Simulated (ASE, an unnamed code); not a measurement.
# How settings change the result for 1/2<111> screw dislocation dipole in a Li-W solid solution (120 atoms)

Aim: see how far forces, energy and pressure of 1/2<111> screw dislocation dipole in a Li-W solid solution (120 atoms) move when the settings change, and what each change costs. A setting counts as converged where the r.m.s. difference of forces stays under 1 % of the r.m.s. force.

Program: the unnamed code. Level of theory: Kohn-Sham DFT, PBE, PAW (set soft_2), plane waves. Results are calculated unless marked as measured.

### Step 1. Set-up

The cell holds 120 atoms: 90 Li and 30 W. Its edges and angles: a = 33.534 Å, b = 24.247 Å, c = 2.964 Å, α = 93.5°, β = 90.0°, γ = 90.0°. It derives from Li and W. Bcc Li lattice (a = 3.4226 Å, the value set for the mixture), x, y, z along [11-2], [-110], [111], 4 x 5 x 1 period; two opposite 1/2<111> screw dislocations along z, half a cell apart on one glide plane, laid by the isotropic elastic field summed over images, cell tilted by half the Burgers vector; 30 of 120 Li sites given to W at random (lattice constant by Vegard's rule between Li and W); not relaxed, displaced by a Gaussian of 0.02 Å.

Before any run, some limits are plain. The cell is under 6 Å thick along one periodic direction, so every atom has periodic images of itself close by, which move with it. The host structure and its lattice constant were typed by rule, without a check against the phase diagram. Spin–orbit coupling is left out, which matters for the levels of the heavy elements.

### Step 2. Plane-wave single point

This run is the reference for what follows, at a cutoff of 420 eV.

Input file input.yaml:

```yaml
crystal:
  lattice:
    - [33.53449, 0.0, 0.0]
    - [0.0, 24.20144, -1.48205]
    - [0.0, 0.0, 2.96406]
  atoms:
    - { symbol: Li, position: [0.87597, 0.09949, 0.17492] }
    - { symbol: Li, position: [0.95769, 0.10072, 0.48323] }
    - { symbol: Li, position: [0.75104, 0.99937, 0.16391] }
    - { symbol: Li, position: [0.83318, 0.00121, 0.47407] }
    - { symbol: Li, position: [0.91647, 0.99968, 0.82216] }
    - { symbol: W, position: [0.87434, 0.29986, 0.19452] }
    - { symbol: W, position: [0.95836, 0.30048, 0.4972] }
    - { symbol: W, position: [0.75068, 0.20075, 0.27483] }
    - { symbol: W, position: [0.83387, 0.19943, 0.55108] }
    - { symbol: Li, position: [0.91611, 0.19978, 0.85442] }
    - { symbol: Li, position: [0.62459, 0.09967, 0.24398] }
    - { symbol: Li, position: [0.70783, 0.09945, 0.56164] }
    - { symbol: Li, position: [0.791, 0.10019, 0.88018] }
    - { symbol: W, position: [0.50044, 0.99984, 0.16942] }
    - { symbol: Li, position: [0.58289, 0.0014, 0.50872] }
    - { symbol: Li, position: [0.66629, 0.00016, 0.85049] }
    - { symbol: W, position: [0.87507, 0.50051, 0.10634] }
    - { symbol: W, position: [0.95812, 0.49906, 0.4512] }
    - { symbol: Li, position: [0.74988, 0.40048, 0.43287] }
    - { symbol: W, position: [0.83389, 0.40024, 0.53158] }
    - { symbol: W, position: [0.91622, 0.40104, 0.82606] }
    - { symbol: Li, position: [0.62482, 0.3004, 0.43554] }
    - { symbol: W, position: [0.70901, 0.30126, 0.72917] }
    - { symbol: Li, position: [0.79083, 0.29881, 0.93991] }
    - { symbol: W, position: [0.5001, 0.20072, 0.35207] }
    - { symbol: Li, position: [0.58213, 0.19975, 0.68276] }
    - { symbol: Li, position: [0.6668, 0.20063, 0.98363] }
    - { symbol: Li, position: [0.37488, 0.10015, 0.24496] }
    - { symbol: Li, position: [0.45845, 0.1001, 0.58461] }
    - { symbol: Li, position: [0.54189, 0.1001, 0.93232] }
    - { symbol: Li, position: [0.25072, 0.00015, 0.15638] }
    - { symbol: Li, position: [0.33295, 0.00035, 0.5009] }
    - { symbol: Li, position: [0.41646, 4.0e-05, 0.83539] }
    - { symbol: Li, position: [0.87542, 0.69963, 0.08007] }
    - { symbol: Li, position: [0.95857, 0.70049, 0.42163] }
    - { symbol: Li, position: [0.7501, 0.60061, 0.93272] }
    - { symbol: Li, position: [0.83317, 0.60003, 0.36328] }
    - { symbol: Li, position: [0.91685, 0.6007, 0.75036] }
    - { symbol: Li, position: [0.62521, 0.49892, 0.70637] }
    - { symbol: Li, position: [0.70737, 0.50093, 0.0883] }
    - { symbol: Li, position: [0.79165, 0.49936, 0.68172] }
    - { symbol: Li, position: [0.50117, 0.39846, 0.5804] }
    - { symbol: Li, position: [0.5843, 0.40028, 0.89522] }
    - { symbol: W, position: [0.66718, 0.39985, 0.21271] }
    - { symbol: Li, position: [0.37427, 0.30045, 0.42582] }
    - { symbol: Li, position: [0.45796, 0.30043, 0.77553] }
    - { symbol: Li, position: [0.54214, 0.30004, 0.11908] }
    - { symbol: W, position: [0.24994, 0.20072, 0.25516] }
    - { symbol: W, position: [0.33365, 0.20011, 0.63586] }
    - { symbol: Li, position: [0.41704, 0.20019, 0.00788] }
    - { symbol: Li, position: [0.12482, 0.09799, 0.17805] }
    - { symbol: Li, position: [0.20964, 0.10036, 0.52502] }
    - { symbol: W, position: [0.29159, 0.0999, 0.88537] }
    - { symbol: Li, position: [0.99933, 0.99957, 0.13839] }
    - { symbol: W, position: [0.08348, 0.99975, 0.48307] }
    - { symbol: W, position: [0.16656, 0.00082, 0.81984] }
    - { symbol: Li, position: [0.87631, 0.89843, 0.11492] }
    - { symbol: Li, position: [0.95887, 0.90209, 0.4572] }
    - { symbol: Li, position: [0.75003, 0.79981, 0.06389] }
    - { symbol: Li, position: [0.83316, 0.80056, 0.41264] }
    - { symbol: W, position: [0.91591, 0.80026, 0.77042] }
    - { symbol: Li, position: [0.62577, 0.69991, 0.93265] }
    - { symbol: Li, position: [0.70867, 0.7002, 0.30921] }
    - { symbol: Li, position: [0.79162, 0.70096, 0.6965] }
    - { symbol: W, position: [0.50114, 0.60092, 0.8214] }
    - { symbol: Li, position: [0.58236, 0.6005, 0.15913] }
    - { symbol: Li, position: [0.66715, 0.60086, 0.52045] }
    - { symbol: Li, position: [0.37549, 0.49954, 0.72958] }
    - { symbol: Li, position: [0.45754, 0.49854, 0.02146] }
    - { symbol: Li, position: [0.54114, 0.49908, 0.37751] }
    - { symbol: Li, position: [0.24981, 0.39889, 0.30072] }
    - { symbol: Li, position: [0.33298, 0.39898, 0.8673] }
    - { symbol: Li, position: [0.41704, 0.39964, 0.24129] }
    - { symbol: Li, position: [0.12508, 0.30134, 0.18896] }
    - { symbol: Li, position: [0.20926, 0.30009, 0.56545] }
    - { symbol: Li, position: [0.29313, 0.29955, 0.00862] }
    - { symbol: Li, position: [0.99958, 0.19983, 0.17272] }
    - { symbol: Li, position: [0.08345, 0.20055, 0.52251] }
    [... 36 atom lines left out ...]
    - { symbol: Li, position: [0.2914, 0.90027, 0.77379] }
    - { symbol: Li, position: [1.0e-05, 0.79986, 0.10696] }
    - { symbol: Li, position: [0.08361, 0.79903, 0.44436] }
    - { symbol: W, position: [0.16722, 0.79984, 0.76183] }
    - { symbol: W, position: [0.04125, 0.69956, 0.76652] }
    - { symbol: Li, position: [0.04155, 0.89963, 0.78719] }
kpoints:
  mp_grid: { grid: [1, 1, 7] }
hamiltonian:
  xc: pbe
scf:
  occupations: { method: methfessel_paxton, width: 0.15 }
output:
  forces: true
  stress: true
  populations: true
  dos:
    method: { smearing: { sigma: 0.15 } }
    de: 0.1
    projected: { site_lists: { Li: [Li], W: [W] } }
  eigenvalues: true
  write_density: true
  write_potential: true
  volumetric_format: npy
  elf: true
```

Run with:

```sh
$ dft run input.yaml --threads 4 --pin off --max-ram 8192MiB --backend cpu --events-out ev --progress --plain --runs-dir out
```

Numbers of over 12 decimals in the logs are rounded to 6 here.

Output:

```text
Engine: dft, x86_64-unknown-linux-gnu
Pseudopotentials: kind: paw
Pseudopotential: Li, paw, valence charge 3, recommended cutoff 420 eV (normal), Li.paw
Pseudopotential: W, paw, valence charge 14, recommended cutoff 420 eV (normal), W.paw
Functional definition: PBE
  parameter kappa = 0.804
  parameter beta = 0.066725
  exchange = pbe_x(kappa = kappa, mu = beta*pi^2/3)
  correlation = pbe_c(beta = beta)
Crystal: 120 atoms, lattice volume = 2405.581 Å³
Basis set: ecut = 420 eV, 46665 PW (Γ), exchange–correlation on 450×360×40 points (8 copies of the dense FFT grid, shifted against one another)
Bands: 465, of which v1, the nominal top of the filled ones, is band 345 counted from 1 (344 counted from 0)
Symmetry: 1 space group operations
Space group: P1 (ITA 1), of the structure as read, at distance tolerance 1.3e-4 Å
k-points: 4 of 7 (time reversal used)
Non-local potential: Li, projectors of the file, l = 0: 3, l = 1: 2, l = 2: 1
Non-local potential: W, projectors of the file, l = 0: 3, l = 1: 2, l = 2: 2, l = 3: 1
PAW form: soft (Blöchl's): semilocal exchange-correlation on the pseudo side does not see the compensation charge
PAW one-centre angular grid: Li, 110 points (default); XC on 64 Gauss nodes
PAW one-centre angular grid: W, 590 points (default); XC on 64 Gauss nodes
Initial density: superposition of atomic densities (neutral atoms: chi_scale 0, normalization atom), corrected by the library's trained network
Initial wavefunctions: pseudopotential atomic-orbital guess
Functional: x = pbe(κ = 0.804, μ = 0.219515), c = pbe(β = 0.066725)
SCF iter   1: F=—  HF=-329895.680791 eV  |F-HF|=—  |Δ(HF+E_count)|=         —  Δρ=8.72e-3  dr2=2.33e1  ethr=1.77e-3  ⟨swp⟩=7.8  Hψ=7359  notcnv=0
preconditioner: auto → Kerker (q_TF=auto, 2.216 Å⁻¹)  [metal: Δε(μ)=0.005 eV  Ē_g=3.154 eV  σ=0.150 eV  W_gap=0.03  n_scr=366 (ndim 8)  ℏωp=12.4 eV  f_vac=0.000  D(μ)=92.80/eV (n_scr^D=772)]
SCF iter   2: F=—  HF=-329895.266063 eV  |F-HF|=—  |Δ(HF+E_count)|=   4.15e-1  S|Δr|=    0.00e0  Δρ=4.24e-3  dr2=5.82e0  ethr=1.77e-3  ⟨swp⟩=1.0  Hψ=2140  notcnv=0
SCF iter   3: F=—  HF=-329895.137767 eV  |F-HF|=—  |Δ(HF+E_count)|=   1.28e-1  S|Δr|=    0.00e0  Δρ=1.38e-3  dr2=2.15e-1  ethr=8.44e-4  ⟨swp⟩=1.0  Hψ=1581  notcnv=0
SCF iter   4: F=—  HF=-329895.132127 eV  |F-HF|=—  |Δ(HF+E_count)|=   5.64e-3  S|Δr|=    0.00e0  Δρ=4.58e-4  dr2=5.28e-2  ethr=3.12e-5  ⟨swp⟩=1.0  Hψ=1581  notcnv=0
SCF iter   5: F=—  HF=-329895.130995 eV  |F-HF|=—  |Δ(HF+E_count)|=   1.13e-3  S|Δr|=    0.00e0  Δρ=1.45e-4  dr2=3.74e-3  ethr=7.65e-6  ⟨swp⟩=1.0  Hψ=1581  notcnv=0
SCF iter   6: F=—  HF=-329895.130942 eV  |F-HF|=—  |Δ(HF+E_count)|=   5.29e-5  S|Δr|=    0.00e0  Δρ=6.11e-5  dr2=3.36e-4  ethr=5.43e-7  ⟨swp⟩=1.0  Hψ=1581  notcnv=0
SCF iter   7: F=—  HF=-329895.130935 eV  |F-HF|=—  |Δ(HF+E_count)|=   7.15e-6  S|Δr|=    0.00e0  Δρ=3.10e-5  dr2=5.46e-5  ethr=4.87e-8  ⟨swp⟩=2.0  Hψ=2862  notcnv=0
SCF iter   8: F=—  HF=-329895.130692 eV  |F-HF|=—  |Δ(HF+E_count)|=   2.43e-4  S|Δr|=    0.00e0  Δρ=9.93e-6  dr2=7.41e-6  ethr=7.92e-9  ⟨swp⟩=2.0  Hψ=3147  notcnv=0  defer=1
SCF iter   9: F=—  HF=-329895.130692 eV  |F-HF|=—  |Δ(HF+E_count)|=   3.20e-7  S|Δr|=    0.00e0  Δρ=3.62e-6  dr2=9.45e-7  ethr=1.07e-9  ⟨swp⟩=2.0  Hψ=2552  notcnv=0  defer=1
SCF iter  10: F=—  HF=-329895.130692 eV  |F-HF|=—  |Δ(HF+E_count)|=   4.42e-8  S|Δr|=    0.00e0  Δρ=1.46e-6  dr2=1.12e-7  ethr=1.37e-10  ⟨swp⟩=2.0  Hψ=2586  notcnv=0  defer=1
SCF iter  11: F=-329895.130691 eV  HF=-329895.130692 eV  |F-HF|=1.73e-8  |Δ(HF+E_count)|=   8.85e-9  S|Δr|=    0.00e0  Δρ=5.41e-7  dr2=2.20e-8  ethr=1.45e-11  ⟨swp⟩=13.8  Hψ=11615  notcnv=0
SCF 1 converged in 11 iterations: F = -329895.130691 eV  dr2 = 2.20e-8
  greatest PAW one-centre occupation: 1.000 electrons in one spin orbital (limit 2), on the Li atom at site 83 (counted from 0), in its partial waves of l = 0
SCF converged after 11 iterations
Stability not checked: this state was not tested for a lower state beside it, because cold or Methfessel-Paxton smearing, or corrected tetrahedra, fill the levels in a way that the test cannot read (fill_not_monotonic; see scf.lower_state_search)
Free energy (F): -329895.130691 eV
Harris-Foulkes:  -329895.130692 eV  (|F-HF|=1.73e-8)
Internal energy: -329895.123490 eV  (E = F + TS)
E sigma→0 (E₀):  -329895.128891 eV
Entropy (-TS):   -0.007201 eV (-0.060 meV/atom)
Fermi energy:    4.734424 eV
Step filling:    the computed levels leave a gap of 0.0127 eV = 0.1 smearing widths at the electron count; against every level under it full and every level over it empty, smearing changes F+E_penalty+E_count by +2.426 meV and its σ→0 estimate by +4.226 meV
--- Per-component energies (eV) ---
  E_band       = -16741.333135
  E_kinetic    = 15092.424009
  E_local      = -92194.244207  (includes V_loc(G=0)·N_el)
  E_nonlocal   = -2915.833666
  E_hartree    = 38141.893065
  E_xc         = -8763.444427
  E_vxc        = -8130.691846  (∫ρ·V_xc dr)
  E_paw        = -258758.537513  (= ΣΔE_a)
  E_vpaw       = -4876.780646  (= ΣTr[D̂ρ^β])
  E_aug_tail   = -0.000492  (compensation charges beyond the density's cutoff)
  E_ewald      = -20497.380259
  E_smearing   = -0.007201  (= −TS)
  E_closure    = 0.000000  (closes the sum)
  Σ components = -329895.130691   (vs F -329895.130691, Δ=0.00e0)
--- Forces (eV/Å), atoms counted from 1 ---
  atom   1  Li    -0.23234257     0.24486947    -0.12535939
  atom   2  Li     0.41307589    -0.12204513    -0.06669668
  atom   3  Li    -0.05885247    -0.04408854     0.00491739
  atom   4  Li     0.01641683    -0.04106109     0.02079314
  atom   5  Li    -0.02522523     0.01536158    -0.02519534
  atom   6  W      0.57478928     0.51674039     0.60550804
  atom   7  W     -2.79339031     1.59733639    -0.13064601
  atom   8  W      1.34134599     1.76970132     0.52834521
  atom   9  W     -1.48118006     1.46381160    -0.54901528
  atom  10  Li    -0.09507864     0.42222968     0.05223960
  atom  11  Li     0.04560466     0.05349700     0.01565124
  atom  12  Li     0.15821134     0.28161877     0.08689901
  atom  13  Li    -0.02820884     0.42917188    -0.01403691
  atom  14  W      0.93302337    -1.99274689    -0.34710935
[...]
atom 119  W     -0.05617206     0.11326462     0.00274693
  atom 120  Li     0.15167820     0.30709310     0.11088216
  max |Σ_I F_I| component: 5.55e-5 eV/Å
--- Stress (GPa, compression-positive) ---
       -7.570733       1.195368      -0.032113
        1.195368      -7.138643      -0.292647
       -0.032113      -0.292647     -16.246740
  P = ⅓ Tr σ = -10.3187 GPa (-103.187 kbar)
--- Band table (eV) ---
  k-point 0: bands = ["-69.5486", "-69.3724", "-69.3566", "-69.3419", [... 449 levels ...], "7.0786", "7.1039", "7.1273", "7.1429", "7.1680", "7.1682", "7.2032", "7.2345", "7.2519", "7.2732", "7.3048", "7.3683"]
[...]
--- Löwdin populations: 120 sites ---
  site symbol       q [e]
     0     Li      2.8169
     1     Li      2.7958
     2     Li      2.9110
[...]
119     Li      2.7891
  spilling = 0.018845 (of n_electrons = 690.000000)
```

It took 3.1 min on 4 threads of Intel Xeon 6975P-C (Granite Rapids), shared host; peak memory 6.7 GiB.

Reading the cycles: dr2 is the Hartree energy of the density residual (eV), the measure of convergence; HF is the Harris–Foulkes estimate of the energy, which meets the free energy F at convergence.

The program notes that it cut back its work space to fit the memory limit.

Numbers from this run:

* free energy: -329895.1307 eV
* free energy per atom: -2749.1261 eV/atom
* SCF cycles: 11
* pressure: -10.32 GPa
* r.m.s. force component: 0.6962 eV/Å
* longest force: 3.559 eV/Å
* Fermi energy: 4.734 eV
* levels partly filled by over 2 per cent: 44
* spilling of the projection: 0.01885

The r.m.s. force component of 0.70 eV/Å and the pressure of -10 GPa set the scale for the differences below.

### Step 3. Support functions low

With localised support functions most steps grow linearly with size, though the diagonalisation grows faster unless the density matrix is cut; this run measures error and cost at this size. The level low gives here a grid of 144×108×18 points and a radius of 4.06 Å.

This step: Kohn-Sham DFT, PBE, PAW (set soft_2), localised support functions (low) (unnamed code).

input.yaml, the sections that differ from step 2:

```yaml
scf:
  occupations: { method: methfessel_paxton, width: 0.15 }
  eigensolver: { kind: { support_functions: { accuracy: low } } }
  max_iter: 150
output:
  forces: true
  stress: true
# crystal, kpoints, hamiltonian: as in step 2
```

Output:

```text
Warning: scf.eigensolver.kind.support_functions: disabling space-group detection — the functions' gradient is summed over unrotated k-points, so no spatial operation reduces the k-mesh or symmetrises the density; time reversal is kept, so that k and −k are solved as one point where they differ and the mesh holds both, and exact exchange and, on two spinor components, a DFT+U term hold to it where the run has them: [...]
settings of this run that can trade accuracy for cost: scf.eigensolver.kind.support_functions; scf.eigensolver.kind.support_functions.accuracy: low [...]
[...]
Crystal: 120 atoms, lattice volume = 2405.581 Å³
Basis set: ecut = 420 eV, 46665 PW (Γ), exchange–correlation on 450×360×48 points (8 copies of the dense FFT grid, shifted against one another)
Bands: 414, of which v1, the nominal top of the filled ones, is band 345 counted from 1 (344 counted from 0)
Symmetry: 1 space group operations
k-points: 4 of 7 (time reversal used)
[...]
Eigensolver: Support functions (low, 144×108×18 points, laid for a spacing of at most 0.237286 Å, radius 4.061233 Å, 1 species' potentials softened for the grid, 1 wholly corrected for its errors in the mean over positions, 2 with the egg-box correction, energy correction by stochastic trace)
[...]
SCF iter   1: F=—  HF=-330010.588555 eV  |F-HF|=—  |Δ(HF+E_count)|=         —  Δρ=9.52e-2  dr2=2.44e3  ethr=1.00e-1
[...]
SCF iter   9: F=—  HF=-329895.147495 eV  |F-HF|=—  |Δ(HF+E_count)|=   3.37e-3  S|Δr|=    0.00e0  Δρ=1.94e-5  dr2=5.58e-5  ethr=4.82e-8  κ⁻¹=1.9e-6(r=7)
SCF iter  10: F=-329895.150004 eV  HF=-329895.150008 eV  |F-HF|=3.18e-6  |Δ(HF+E_count)|=   2.51e-3  S|Δr|=    0.00e0  Δρ=7.43e-6  dr2=4.84e-6  ethr=8.08e-9
SCF 1 converged in 10 iterations: F = -329895.172736 eV  dr2 = 4.84e-6
[...]
SCF converged after 10 iterations
[...]
Free energy (F): -329895.172736 eV
[...]
Internal energy: -329895.165702 eV  (E = F + TS)
E sigma→0 (E₀):  -329895.170978 eV
Entropy (-TS):   -0.007034 eV (-0.059 meV/atom)
Fermi energy:    4.734460 eV
[...]
Σ components = -329895.172736   (vs F -329895.172736, Δ=0.00e0)
--- Forces (eV/Å), atoms counted from 1 ---
  atom   1  Li    -0.23275489     0.24500142    -0.12548803
  atom   2  Li     0.41352399    -0.12208789    -0.06661097
  atom   3  Li    -0.05917576    -0.04398262     0.00486493
  atom   4  Li     0.01651414    -0.04065869     0.02089535
[...]
atom 120  Li     0.15156746     0.30691314     0.11075833
  max |Σ_I F_I| component: 5.67e-3 eV/Å
--- Stress (GPa, compression-positive) ---
       -7.558334       1.195325      -0.032196
        1.195315      -7.144460      -0.292245
       -0.032220      -0.292246     -16.246513
  P = ⅓ Tr σ = -10.3164 GPa (-103.164 kbar)
--- Band table (eV) ---
[...]
guard bands above this table: 35 of the run's 414 bands (output.publish_guard_bands: true publishes all)
[...]
```

Wall time 1.9 min (4 threads); peak memory 4.5 GiB; 7.6 min of CPU time.

The program notes that the band table was not solved further than the SCF left it and it switched symmetry off.

Keys that differ from the reference: support_functions.accuracy = "low" and scf.max_iter = 150.

Forces differ from the reference by 0.34 meV/Å r.m.s., 0.048 % of their size, well within a tolerance of 1 %; the energy by -0.35 meV/atom.

[end of part 1 of 2]

[Logs are printed without paths, hosts, clocks, repeated set-up lines and the standing remarks that a program may print on its own settings, such as how far it seeks lower states.]

[Hosts, paths, dates, database ids (printed as entryN), source tags and the programs' standing remarks are cut or masked in the printed files.]
